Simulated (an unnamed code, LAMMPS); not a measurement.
# An extra electron or hole in a frame of Zn2+ triflate in diethyl carbonate and gamma-butyrolactone from 300 K (155 atoms), part 2 of 4

Does an extra electron or hole in a frame of Zn2+ triflate in diethyl carbonate and gamma-butyrolactone from 300 K (155 atoms) stay spread out, or do the atoms trap it?

unnamed code; Kohn-Sham DFT, PBE+D4, PAW (set soft_2), plane waves.

The cell: 43 C, 29 O, 74 H, 2 S, 6 F and 1 Zn. The network of contacts between molecules at the start is that of the classical potential that made the cell. The Brillouin zone is sampled at Γ only, in a cell whose shortest periodic width is 12 Å. The liquid is relaxed first.

So far. Step 2 (Single point at the start): The r.m.s. force at the start is 0.98 eV/Å. Step 3 (Relaxation): The relaxation converged after 54 steps, 8.95 eV below its start, with a largest force component of 0.052 eV/Å.

## (4) Single point at the relaxed geometry

The electronic structure is read at the final geometry, in a run of its own.

The input, input.yaml:

```yaml
crystal:
  lattice:
    - [12.11045, 0.0, 0.0]
    - [0.0, 12.11045, 0.0]
    - [0.0, 0.0, 12.11045]
  atoms:
    - { symbol: C, position: [0.96218, 0.31182, 0.96601] }
    - { symbol: C, position: [0.08301, 0.28457, 0.98318] }
    - { symbol: O, position: [0.10001, 0.16583, 0.99139] }
    - { symbol: C, position: [0.09122, 0.1233, 0.09357] }
    - { symbol: O, position: [0.06865, 0.17374, 0.17765] }
    - { symbol: O, position: [0.11245, 0.01452, 0.08595] }
    [... 143 atom lines left out ...]
    - { symbol: O, position: [0.26653, 0.83328, 0.55551] }
    - { symbol: C, position: [0.14195, 0.68853, 0.45138] }
    - { symbol: F, position: [0.16591, 0.7325, 0.35124] }
    - { symbol: F, position: [0.04617, 0.73374, 0.48634] }
    - { symbol: F, position: [0.1242, 0.57878, 0.43607] }
    - { symbol: Zn, position: [0.49443, 0.15642, 0.61992] }
kpoints:
  mp_grid: { grid: [1, 1, 1] }
hamiltonian:
  xc: pbe
  dispersion: d4
scf:
  occupations: { method: fixed }
output:
  forces: true
  stress: true
  populations: intrinsic
  dos:
    method: { smearing: { sigma: 0.15 } }
    de: 0.1
    projected: { site_lists: { C: [C], F: [F], H: [H], O: [O], S: [S] } }
  eigenvalues: true
  write_density: true
  write_potential: true
  volumetric_format: npy
  elf: true
```

On the command line:

```console
dft run input.yaml --threads 4 --pin off --max-ram 8192MiB --backend cpu --events-out ev --progress --plain --runs-dir out
```

Numbers of over 12 decimals in the logs are rounded to 6 here.

The program printed:

```text
[...]
Crystal: 155 atoms, lattice volume = 1776.155 Å³
Basis set: ecut = 420 eV, 34697 PW (Γ), exchange–correlation on 162×162×162 points (8 copies of the dense FFT grid, shifted against one another)
Bands: 398, of which v1, the nominal top of the filled ones, is band 243 counted from 1 (242 counted from 0)
Symmetry: 1 space group operations
[...]
k-points: 1
[...]
SCF iter   1: F=—  HF=-38397.301333 eV  |F-HF|=—  |Δ(HF+E_count)|=         —  Δρ=4.60e-3  dr2=4.34e-1  ethr=1.77e-3  ⟨swp⟩=4.0  Hψ=1467  notcnv=0  defer=152
[...]
SCF iter  10: F=-38397.215822 eV  HF=-38397.215822 eV  |F-HF|=3.69e-8  |Δ(HF+E_count)|=   2.83e-8  Δρ=2.09e-6  dr2=7.25e-8  ethr=2.06e-11  ⟨swp⟩=25.0  Hψ=3897  notcnv=0
SCF 1 converged in 10 iterations: F = -38397.215822 eV  dr2 = 7.25e-8
[...]
WARN: The input density's exchange-correlation potential varies sharply where the density is thin. Do not read a vacuum level from v_tot or v_xc, or from such a field of the output density. On a cell that repeats whose density bears no net charge and no dipole along the vacuum's axis use v_es (v_loc + v_h of the components); [...]
SCF converged after 10 iterations
Free energy (F): -38397.215822 eV
[...]
Internal energy: -38397.215822 eV  (E = F + TS)
E sigma→0 (E₀):  -38397.215822 eV
Fermi energy:    -0.718109 eV
[...]
--- Forces (eV/Å), atoms counted from 1 ---
  atom   1  C     -0.00092801     0.00104327     0.00224335
  atom   2  C     -0.00239565    -0.00282366     0.00188958
  atom   3  O      0.00526881     0.00258871     0.00438945
  atom   4  C     -0.00523492     0.00805595     0.00658654
  atom   5  O      0.00284988    -0.00967443    -0.01764176
  atom   6  O     -0.00209957     0.00095353     0.01394389
  atom   7  C     -0.01424837    -0.00004072     0.00621911
  atom   8  C      0.00941647    -0.00080247    -0.01424347
  atom   9  H      0.00353987     0.00300614    -0.00140199
  atom  10  H      0.00084882     0.00023037     0.00313309
  atom  11  H      0.00227825    -0.00128826     0.00067461
  atom  12  H     -0.00457856    -0.00188615     0.00266559
  atom  13  H      0.00117400    -0.00169982    -0.00115694
  atom  14  H     -0.00607546     0.00784999     0.00488812
[...]
atom 154  F     -0.00101586    -0.00243395    -0.00077153
  atom 155  Zn    -0.00389565     0.00456290     0.00345638
  max |Σ_I F_I| component: 6.97e-5 eV/Å
--- Stress (GPa, compression-positive) ---
       -0.337685       0.039096       0.058141
        0.039095      -0.330235      -0.059540
        0.058140      -0.059540      -0.379876
  P = ⅓ Tr σ = -0.3493 GPa (-3.493 kbar)
--- Band table (eV) ---
[...]
--- intrinsic populations: 155 sites ---
  site symbol       q [e]
     0      C      4.5364
     1      C      4.1129
     2      O      6.3356
[...]
154     Zn     10.4880
  spilling = 0.000000 (of n_electrons = 486.000000)
```

Wall time 19 s (4 threads of AMD EPYC 9R14 (Zen 4), shared host); peak memory 2.4 GiB.

The program notes that the exchange-correlation potential is rough where the density is thin.

The run gave:

```
free energy                                      : -38397.2158 eV
free energy per atom                             : -247.7240 eV/atom
SCF cycles                                       : 10
pressure                                         : -0.3493 GPa
r.m.s. force component                           : 0.00626 eV/Å
longest force                                    : 0.06004 eV/Å
Fermi energy                                     : -0.7181 eV
gap (highest filled to lowest empty level) : 3.976 eV
```

Intrinsic-atomic-orbital charges by element and coordination:

```
element  coordination  atoms  mean charge (e)  spread   least    most
      C           all     43          -0.0758   0.429  -0.538   0.687
      C             3      9            0.613  0.0583   0.525   0.687
      C             4     34           -0.258   0.270  -0.538   0.571
      F           all      6           -0.274  0.0084  -0.286  -0.259
      H           all     74            0.188  0.0149   0.156   0.226
      O           all     29           -0.516   0.236  -0.999  -0.296
      O             1     10           -0.720   0.210  -0.941  -0.460
      O             2     19           -0.410   0.169  -0.999  -0.296
      S           all      2             2.22  9.0e-4    2.22    2.22
     Zn           all      1             1.51       0    1.51    1.51
```

States in the cell by windows of 1 eV, zero at the Fermi level; the larger projections on atomic orbitals stand beside the total:

```
from (eV)  to (eV)  total   C p   O p   H s  F p
      -10       -9   19.7   4.9   2.6   3.9  1.8
       -9       -8   26.1   6.1   5.5   2.8  4.9
       -8       -7   25.6   9.7   9.0   2.7  0.3
       -7       -6   29.9  10.7  11.3   3.4  0.3
       -6       -5   40.6  10.8  10.0   4.0  8.7
       -5       -4   63.2  24.1  14.3   7.4  9.8
       -4       -3   53.3  25.3  11.2  11.3  3.1
       -3       -2   47.8  15.7  20.0   9.8  0.2
       -2       -1   43.6   4.8  32.8   3.6  0.7
       -1        0   11.6   0.7  10.4   0.2  0.1
        0        1    0.7   0.0   0.7   0.0  0.0
        1        3    0.0   0.0   0.0   0.0  0.0
        3        4    2.0   1.1   0.7   0.2  0.0
        4        5    9.9   4.3   2.7   1.1  0.0
```

With fixed occupations the program's Fermi level is the highest filled level; weight inside the gap is the broadening of levels at its edges.

Between -26 and -10 eV lie 120 more states.

Not all projections were asked for or kept, so they needn't add up to the total.

The levels nearest the highest filled one (over half full), pooled over k-points and spins:

```
level less the highest filled one (eV)  occupation
                                -0.933           2
                                -0.874           2
                                -0.802           2
                                -0.770           2
                                -0.560           2
                                     0           2
                                  3.98           0
                                  4.10           0
                                  4.31           0
                                  4.45           0
                                  4.70           0
                                  4.84           0
```

ELF in the ac plane at fractional y = 0.132, with atoms of C and H and O and S and F within 0.2 Å of it. It is the smooth field of the valence electrons, not physical close to the nuclei.

Ten even steps from '0' (0.00 × 1e-1) to '9' (9.96 × 1e-1), each cell a mean:
```
4788885001210267763000035665200000
3688862004620168874000268787500000
0122100002310036652000377567400000
0001332000000001110000035654100000
0059997200134310000000001332000000
0048985212578741000023213664110000
0002444555766861000257655555443200
0000013544766851111167775104544200
0122112664456510000146654344321000
1466456666201111000112212453100000
2562167668510001111000001333100000
1467644688510023432100000011000000
1699961134100257887303774100000000
2799971000000367887217999510000000
0256510000000135652027998421000000
0000000014300001100025764444200000
0110000014510000000137885332100000
3565300001100000014556775200000000
6888620000000000024457775200000002
6777631000000000001379998300000013
5777642000011100000169999510000002
4631452000012111100014775100000001
2566642000011114420000000000000000
3677764000000147751000000110000000
```
Columns run along a (12.1 Å), rows up along c (12.1 Å). Atoms in or near the plane, at fractional coordinates: C at (0.09, 0.09), H at (0.67, 0.42), H at (0.66, 0.16), O at (0.35, 0.70), C at (0.11, 0.55), O at (0.23, 0.57), S at (0.76, 0.68), F at (0.75, 0.90).

Valence density in the ac plane at fractional y = 0.132, with atoms of C and H and O and S and F within 0.2 Å of it. It is the smooth field of the valence electrons, not physical close to the nuclei.

Ten steps, logarithmic in the rise over the least value, from '0' (0 e/Å³) to '9' (10 e/Å³), each cell a mean:
```
1367642000111357753100012332000000
0134321000111246642000137885200000
0001100000000012210000148996200000
0000110000000000000000025664100000
0001221000011100000000012332100000
0001332112345420000011123443210000
0001222334688741111123444554421000
0001123455688743443235555335432100
0122223565555435996334444444321000
1245546786321125896311222343210000
1356556886310012443100001121100000
1246544553100012332100000000000000
0135431111000024543101221000000000
0022210000000023443113553100000000
0000000000000011221113564210000000
0000000000000000000024554310000000
0000000000000000000124554210000000
0111100000000000001235553210000000
2454310000000000001235553100000000
3576420000000000000135652100000001
3566531000000000000013431000000001
2466531000011111100001110000000000
1356531000011223321000000000000000
1367642000011246642000000000000000
```
Columns run along a (12.1 Å), rows up along c (12.1 Å). Atoms in or near the plane, at fractional coordinates: C at (0.09, 0.09), H at (0.67, 0.42), H at (0.66, 0.16), O at (0.35, 0.70), C at (0.11, 0.55), O at (0.23, 0.57), S at (0.76, 0.68), F at (0.75, 0.90).

Between filled and empty levels lie 3.98 eV (at Γ alone); a semilocal functional tends to put such gaps too low. In a disordered cell it changes from sample to sample and from frame to frame. Mean intrinsic-atomic-orbital charges: C -0.08, F -0.27, H +0.19, O -0.52, S +2.22, Zn +1.51 e. The largest share in the top eV of filled states is O p (91 % of the projected weight), and in the lowest eV of empty states C p (51 % of the projected weight).

## (5) An extra electron, atoms held

The electron count changes by one with the atoms held: a vertical process, on a uniform background, with spin and a narrow Fermi–Dirac smearing. Its energy against the neutral cell hangs on the program's zero of potential.

The input, input.yaml:

```yaml
crystal:
  lattice:
    - [12.11045, 0.0, 0.0]
    - [0.0, 12.11045, 0.0]
    - [0.0, 0.0, 12.11045]
  atoms:
    [... the 155 atom lines of step 4 ...]
total_charge: -1
kpoints:
  mp_grid: { grid: [1, 1, 1] }
hamiltonian:
  xc: pbe
  dispersion: d4
scf:
  occupations: { method: fermi_dirac, width: 0.01 }
  lower_state_search: "off"
output:
  forces: true
  stress: true
  populations: intrinsic
  dos:
    method: { smearing: { sigma: 0.1 } }
    de: 0.1
    projected: { site_lists: { C: [C], F: [F], H: [H], O: [O], S: [S] } }
  eigenvalues: true
  write_density: true
  write_potential: true
  volumetric_format: npy
magnetization:
  spin_polarized: true
  initial_magnetization: 1
```

The program printed:

```text
[...]
Crystal: 155 atoms, lattice volume = 1776.155 Å³
Basis set: ecut = 420 eV, 34697 PW (Γ), exchange–correlation on 162×162×162 points (8 copies of the dense FFT grid, shifted against one another)
Bands: 399, of which v1, the nominal top of the filled ones, is band 244 counted from 1 (243 counted from 0)
Symmetry: 1 space group operations
[...]
k-points: 1
[...]
Starting moments: Σ|m| = 1 μB on 155 of 155 sites
[...]
SCF iter   1: F=—  HF=-38509.725062 eV  |F-HF|=—  |Δ(HF+E_count)|=         —  Δρ=7.09e-2 (↑7.04e-2 ↓7.09e-2)  dr2=5.00e2  dr2_m=6.21e-2  M=1.000 μB ∫|m|=1.022 μB  β_m=1.00  ethr=3.10e-3  ⟨swp⟩=6.0  Hψ=3646  notcnv=0  defer=72
[...]
spin=Collinear: Kerker preconditioning applied to the charge; magnetization (m = ρ↑ − ρ↓) channel mixes plain (no charge-response kernel on spin).
SCF iter   2: F=—  HF=-38451.477082 eV  |F-HF|=—  |Δ(HF+E_count)|=         —  Δρ=4.12e-2 (↑4.12e-2 ↓4.11e-2)  dr2=1.57e2  dr2_m=4.64e-2  M=0.510 μB ∫|m|=0.614 μB  β_m=0.30  ethr=3.10e-3  ⟨swp⟩=3.0  Hψ=1570  notcnv=0  defer=294
[...]
spin=Collinear: Resta preconditioning applied to the charge; magnetization (m = ρ↑ − ρ↓) channel mixes plain (no charge-response kernel on spin).
SCF iter   3: F=—  HF=-38417.082451 eV  |F-HF|=—  |Δ(HF+E_count)|=    3.44e1  Δρ=2.77e-2 (↑2.77e-2 ↓2.66e-2)  dr2=6.20e1  dr2_m=2.69e-1  M=1.000 μB ∫|m|=1.108 μB  β_m=0.30  ethr=3.10e-3  ⟨swp⟩=2.5  Hψ=1304  notcnv=0  defer=296
[...]
SCF iter  15: F=—  HF=-38393.725650 eV  |F-HF|=—  |Δ(HF+E_count)|=   3.70e-2  Δρ=6.79e-3 (↑6.79e-3 ↓8.45e-4)  dr2=2.39e0  dr2_m=1.48e-1  M=1.000 μB ∫|m|=1.148 μB  β_m=0.30  ethr=1.49e-4  ⟨swp⟩=6.0  Hψ=969  notcnv=0  defer=284
[...]
spin-set hold released at iteration 15 (site moments' squared step at or under half its running peak, from the soft ceiling on): the magnetisation degrees of freedom join the quasi-Newton model from the next iteration; the mixer history was flushed
SCF iter  16: F=—  HF=-38393.860607 eV  |F-HF|=—  |Δ(HF+E_count)|=   1.35e-1  Δρ=8.69e-3 (↑8.69e-3 ↓8.32e-4)  dr2=3.04e0  dr2_m=3.01e-1  M=1.000 μB ∫|m|=1.181 μB  β_m=0.23  ethr=1.49e-4  ⟨swp⟩=3.5  Hψ=1213  notcnv=0  defer=293
[...]
SCF iter  38: F=-38393.607661 eV  HF=-38393.607661 eV  |F-HF|=4.87e-10  |Δ(HF+E_count)|=  2.55e-10  Δρ=1.21e-7 (↑1.21e-7 ↓2.07e-8)  dr2=6.04e-10  dr2_m=6.34e-11  M=1.000 μB ∫|m|=1.100 μB  ethr=1.00e-12  ⟨swp⟩=5.0  Hψ=3015  notcnv=0
SCF 1 converged in 38 iterations: F = -38393.607661 eV  dr2 = 6.04e-10
[...]
SCF converged after 38 iterations
Magnetization: 1.0000 μB (244.0000 up, 243.0000 down)
Absolute magnetization: 1.1007 μB (∫|ρ↑−ρ↓|, with the PAW one-centre terms)
[...]
Per-site moments (μB) at R_I (Å): [(2.9856505461698667e-5, 0.452567), (5.0810231416768916e-5, 0.452032), (0.000214009, 0.554638), (0.00017462, 0.502620), (0.000132141, 0.502620), [...]
Free energy (F): -38393.607661 eV
[...]
Internal energy: -38393.592178 eV  (E = F + TS)
E sigma→0 (E₀):  -38393.599920 eV
Entropy (-TS):   -0.015484 eV (-0.100 meV/atom)
Fermi energy:    3.958028 eV
[...]
--- Forces (eV/Å), atoms counted from 1 ---
  atom   1  C     -0.00879369    -0.01050838     0.00222460
  atom   2  C      0.02883941     0.00389676    -0.02846118
  atom   3  O     -0.01117839    -0.01364288     0.07431480
  atom   4  C      0.00513100     0.08601852    -0.04963183
  atom   5  O     -0.00926224    -0.03731632    -0.01481995
  atom   6  O     -0.00289563    -0.03353420     0.01854643
  atom   7  C     -0.01182365     0.01790195     0.01511369
  atom   8  C      0.02012815    -0.00013313    -0.01435865
  atom   9  H      0.00022897     0.01225028    -0.00233354
  atom  10  H      0.00571460     0.00000811     0.00281752
  atom  11  H      0.00132897    -0.00700843     0.00622186
  atom  12  H     -0.00522187    -0.01451018     0.01200981
  atom  13  H     -0.00275247    -0.00539057    -0.00084765
  atom  14  H     -0.00725608     0.01062967     0.00542435
[...]
atom 154  F     -0.02721855    -0.01352485    -0.03135864
  atom 155  Zn    -0.37911465    -0.00135868     0.10649467
  max |Σ_I F_I| component: 2.04e-5 eV/Å
--- Stress (GPa, compression-positive) ---
       -0.057844       0.014966       0.005639
        0.014965      -0.093244      -0.137417
        0.005638      -0.137416      -0.066284
  P = ⅓ Tr σ = -0.0725 GPa (-0.725 kbar)
--- Band table (eV) ---
[...]
--- intrinsic populations: 155 sites ---
  site symbol       q [e]    m [muB]
     0      C      4.5391     0.0001
     1      C      4.1165     0.0004
     2      O      6.3325     0.0002
[...]
154     Zn     10.5389     0.0545
  spilling = 0.000000 (of n_electrons = 487.000000)
```

Elapsed: 75 s, on 4 threads; peak memory 4 GiB; 4.8 min of CPU time.

An extra electron, atoms held: the energy stands 3.61 eV above that of the reference, with a moment of 1.00 μB.

The levels nearest the highest filled one (over half full), pooled over k-points and spins:

```
level less the highest filled one (eV)  occupation
                                 -4.93           1
                                 -4.66           1
                                 -4.66           1
                                     0        0.64
                                0.0161       0.262
                                 0.028       0.098
                                 0.153           0
                                 0.154           0
```

Spin density in the ac plane at fractional y = 0.132, with atoms of C and H and O and S and F within 0.2 Å of it.

Ten even steps from '0' (0.00 e/Å³) to '9' (0.18 e/Å³), each cell a mean:
```
0000000000000000000000000000000000
0000000000000000000000000000000000
0000000000000000000000000000000000
0000000000000000000000000000000000
0000000000000000000000000000000000
0000000000000000000000000000000000
0000000232024000000000000000000000
0000001495001000000000000000000000
0000000010000000000000000000000000
0000000000000000000000000000000000
0000000120000000000000000000000000
0000000000000000000000000000000000
0000000000000000000000000000000000
0000000000000000000000000000000000
0000000000000000000000000000000000
0000000000000000000000000000000000
0000000000000000000000000000000000
0000000000000000000000000000000000
0000000000000000000000000000000000
0000000000000000000000000000000000
0000000000000000000000000000000000
0000000000000000000000000000000000
0000000000000000000000000000000000
0000000000000000000000000000000000
```
Columns run along a (12.1 Å), rows up along c (12.1 Å). Atoms in or near the plane, at fractional coordinates: C at (0.09, 0.09), H at (0.67, 0.42), H at (0.66, 0.16), O at (0.35, 0.70), C at (0.11, 0.55), O at (0.23, 0.57), S at (0.76, 0.68), F at (0.75, 0.90).

(Continued in part 3 of 4.)

[Logs are printed without paths, hosts, clocks, repeated set-up lines and the standing remarks that a program may print on its own settings, such as how far it seeks lower states.]

[Hosts, paths, dates, database ids (printed as entryN), source tags and the programs' standing remarks are cut or masked in the printed files.]
